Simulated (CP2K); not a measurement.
# Core excitations of sulfamide, part 2 of 2

Where do the core excitations of sulfamide lie (O K edge), and which settings decide that?

CP2K 2026.2; core excitations of sulfamide by linear-response TDDFT with core-valence separation.

So far. Step 2 (Geometry): The optimisation converged. Bond lengths (Å): N1–S2 1.656, S2–N3 1.680, S2–O4 1.444, S2–O5 1.442, N–H 1.020. Step 4 (GW2X correction, O K edge): Against PBEh(45%) in aug-cc-pVDZ, the leading line moves by +4.63 eV, to 535.17 eV.

**5. Another functional, O K edge**

Level of this step: core excitations by linear-response TDDFT with core-valence separation, all-electron GAPW, PBEh(60%) (CP2K).

Changed: functional from PBEh(45%) to PBEh(60%).

File run.inp:

```
&GLOBAL
  PROJECT mol
  RUN_TYPE ENERGY
  PRINT_LEVEL LOW
  PREFERRED_DIAG_LIBRARY SCALAPACK
&END GLOBAL
&FORCE_EVAL
  &DFT
    BASIS_SET_FILE_NAME EMSL_BASIS_SETS
    POTENTIAL_FILE_NAME POTENTIAL
    AUTO_BASIS RI_XAS MEDIUM
    CHARGE 0
    &MGRID
      CUTOFF 300
      REL_CUTOFF 50
      NGRIDS 5
    &END MGRID
    &QS
      METHOD GAPW
    &END QS
    &POISSON
      PERIODIC NONE
      PSOLVER WAVELET
    &END POISSON
    &SCF
      SCF_GUESS ATOMIC
      EPS_SCF 1.0E-07
      MAX_SCF 60
    &END SCF
    &XC
      &XC_FUNCTIONAL
        &HYB_GGA_XC_PBEH
          _BETA 0.60
        &END HYB_GGA_XC_PBEH
      &END XC_FUNCTIONAL
      &HF
        FRACTION 0.6
        &MEMORY
          MAX_MEMORY 3600
        &END MEMORY
      &END HF
    &END XC
    &XAS_TDP
      &DONOR_STATES
        DEFINE_EXCITED BY_INDEX
        ATOM_LIST 4
        STATE_TYPES 1s
        N_SEARCH 9
        LOCALIZE
      &END DONOR_STATES
      TAMM_DANCOFF T
      N_EXCITED 30
      GRID O 150 200
      &KERNEL
        RI_REGION 3
        &XC_FUNCTIONAL
          &HYB_GGA_XC_PBEH
            _BETA 0.60
          &END HYB_GGA_XC_PBEH
        &END XC_FUNCTIONAL
        &EXACT_EXCHANGE
          FRACTION 0.6
        &END EXACT_EXCHANGE
      &END KERNEL
    &END XAS_TDP
    &LOCALIZE
    &END LOCALIZE
  &END DFT
  &SUBSYS
    &CELL
      ABC 12 12 12
      PERIODIC NONE
    &END CELL
    &TOPOLOGY
      &CENTER_COORDINATES
      &END CENTER_COORDINATES
    &END TOPOLOGY
    &COORD
      N    -1.462724   -0.032484   -0.261253
      S     0.020712   -0.574936    0.235650
      N     1.114603    0.638492   -0.155341
      O    -0.084329   -0.670565    1.672759
      O     0.370050   -1.681230   -0.620333
      H    -1.472862    0.216860   -1.250865
      H    -1.806131    0.724988    0.329546
      H     1.401697    1.152461    0.678977
      H     1.918985    0.226413   -0.629140
    &END COORD
    &KIND N
      BASIS_SET aug-cc-pVDZ
      POTENTIAL ALL
    &END KIND
    &KIND S
      BASIS_SET aug-cc-pVDZ
      POTENTIAL ALL
    &END KIND
    &KIND O
      BASIS_SET aug-cc-pVDZ
      POTENTIAL ALL
    &END KIND
    &KIND H
      BASIS_SET aug-cc-pVDZ
      POTENTIAL ALL
    &END KIND
  &END SUBSYS
&END FORCE_EVAL
```

On the command line:

```bash
> OMP_NUM_THREADS=2 cp2k.psmp -i run.inp -o run.out
```

Numbers of over 12 decimals in the logs are rounded to 6 here.

The log of the run:

```text
 [... SCF ...]
 Total energy:                                              -660.165735
 [...]
  # Start of calculations for donor state of type 1s for atom   4 of kind O
    The following localized MO(s) have been associated with the donor state(s)
    based on the overlap with the components of a minimal STO basis:
                                             Spin   MO index     overlap(sum)
                                                1          2          0.99702
    The next best overlap for spin 1 is 0.00000 for MO with index    1
    Mulliken population analysis retricted to the associated MO(s) yields:
                                                  Spin  MO index     charge
                                                     1         2      0.997
    Calculations done:
    First singlet XAS excitation energy (eV):                536.537186
  !===========================================================================!
  !     End of TDDFPT driven X-rays absorption spectroscopy calculations      !
  !===========================================================================!
 ENERGY| Total FORCE_EVAL ( QS ) energy [hartree]           -660.165735
```

It took 50 s on 2 threads of Arm Neoverse V1, shared host; peak memory 1.5 GiB.

Against PBEh(45%) in aug-cc-pVDZ, the leading line moves by +6.00 eV, to 536.54 eV; the strength of O4's goes from 0.0213 to 0.0420. The next line of O4 over the strength cut lies 1.23 eV higher, against 0.90.

**6. Another basis, O K edge**

Changed: basis from aug-cc-pVDZ to pc-1.

File run.inp:

```
&GLOBAL
  PROJECT mol
  RUN_TYPE ENERGY
  PRINT_LEVEL LOW
  PREFERRED_DIAG_LIBRARY SCALAPACK
&END GLOBAL
&FORCE_EVAL
  &DFT
    BASIS_SET_FILE_NAME EMSL_BASIS_SETS
    POTENTIAL_FILE_NAME POTENTIAL
    AUTO_BASIS RI_XAS MEDIUM
    CHARGE 0
    &MGRID
      CUTOFF 300
      REL_CUTOFF 50
      NGRIDS 5
    &END MGRID
    &QS
      METHOD GAPW
    &END QS
    &POISSON
      PERIODIC NONE
      PSOLVER WAVELET
    &END POISSON
    &SCF
      SCF_GUESS ATOMIC
      EPS_SCF 1.0E-07
      MAX_SCF 60
    &END SCF
    &XC
      &XC_FUNCTIONAL
        &HYB_GGA_XC_PBEH
          _BETA 0.45
        &END HYB_GGA_XC_PBEH
      &END XC_FUNCTIONAL
      &HF
        FRACTION 0.45
        &MEMORY
          MAX_MEMORY 3600
        &END MEMORY
      &END HF
    &END XC
    &XAS_TDP
      &DONOR_STATES
        DEFINE_EXCITED BY_INDEX
        ATOM_LIST 4
        STATE_TYPES 1s
        N_SEARCH 9
        LOCALIZE
      &END DONOR_STATES
      TAMM_DANCOFF T
      N_EXCITED 30
      GRID O 150 200
      &KERNEL
        RI_REGION 3
        &XC_FUNCTIONAL
          &HYB_GGA_XC_PBEH
            _BETA 0.45
          &END HYB_GGA_XC_PBEH
        &END XC_FUNCTIONAL
        &EXACT_EXCHANGE
          FRACTION 0.45
        &END EXACT_EXCHANGE
      &END KERNEL
    &END XAS_TDP
    &LOCALIZE
    &END LOCALIZE
  &END DFT
  &SUBSYS
    &CELL
      ABC 12 12 12
      PERIODIC NONE
    &END CELL
    &TOPOLOGY
      &CENTER_COORDINATES
      &END CENTER_COORDINATES
    &END TOPOLOGY
    &COORD
      N    -1.462724   -0.032484   -0.261253
      S     0.020712   -0.574936    0.235650
      N     1.114603    0.638492   -0.155341
      O    -0.084329   -0.670565    1.672759
      O     0.370050   -1.681230   -0.620333
      H    -1.472862    0.216860   -1.250865
      H    -1.806131    0.724988    0.329546
      H     1.401697    1.152461    0.678977
      H     1.918985    0.226413   -0.629140
    &END COORD
    &KIND N
      BASIS_SET pc-1
      POTENTIAL ALL
    &END KIND
    &KIND S
      BASIS_SET pc-1
      POTENTIAL ALL
    &END KIND
    &KIND O
      BASIS_SET pc-1
      POTENTIAL ALL
    &END KIND
    &KIND H
      BASIS_SET pc-1
      POTENTIAL ALL
    &END KIND
  &END SUBSYS
&END FORCE_EVAL
```

The log of the run:

```text
 [... SCF ...]
 Total energy:                                              -660.032672
 [...]
  # Start of calculations for donor state of type 1s for atom   4 of kind O
    The following localized MO(s) have been associated with the donor state(s)
    based on the overlap with the components of a minimal STO basis:
                                             Spin   MO index     overlap(sum)
                                                1          2          0.99862
    The next best overlap for spin 1 is 0.00000 for MO with index    1
    Mulliken population analysis retricted to the associated MO(s) yields:
                                                  Spin  MO index     charge
                                                     1         2      0.999
    Calculations done:
    First singlet XAS excitation energy (eV):                530.082848
  !===========================================================================!
  !     End of TDDFPT driven X-rays absorption spectroscopy calculations      !
  !===========================================================================!
 ENERGY| Total FORCE_EVAL ( QS ) energy [hartree]           -660.032672
```

It took 31 s on 2 threads; peak memory 1.1 GiB.

Against PBEh(45%) in aug-cc-pVDZ, the leading line moves by -0.46 eV, to 530.08 eV; the strength of O4's goes from 0.0213 to 0.0354. The next line of O4 over the strength cut lies 0.99 eV higher, against 0.90.

```csv
atom,energy (eV),states,"strength, one atom"
O4 (bonded to S),530.08,1,0.0354
,531.07,1,0.0262
,531.40,1,0.0219
,531.88,1,0.0065
```

**7. The O K edge level by level**

```csv
level,exact exchange (%),O4 (eV)
PBEh(45%),45,530.54
PBEh(60%),60,536.54
PBEh(45%) + GW2X,45,535.17
```

Leading lines.

**8. Summary of results**

| Item | Value |
| --- | --- |
| O 1s ionisation energy, PBEh(45%) + GW2X | O4 537.76 eV |
| O K edge, leading lines, PBEh(45%) + GW2X | O4 535.17 eV |

At the O K edge the leading line of O4 moves from 530.5 eV (PBEh(45%)) to 536.5 eV (PBEh(60%)); with GW2X it lies at 535.2 eV (PBEh(45%)). Lines are vertical, at one geometry, with no vibrational structure. GW2X ionisation energies and lines can be off by 1 to 2 eV either way, and a good line position may hide errors that cancel. Atoms with the same bonds but other surroundings in this conformer are left out. These values hold no scalar relativity, about 0.4 eV for O 1s. Rydberg lines, and the discretised continuum above threshold, depend on the basis and the box.

[Banner, clock and machine lines of the logs are left out without a mark of their own.]

[Logs are printed without paths, hosts, clocks, repeated set-up lines and the standing remarks that a program may print on its own settings, such as how far it seeks lower states.]

[Hosts, paths, dates, database ids (printed as entryN), source tags and the programs' standing remarks are cut or masked in the printed files.]
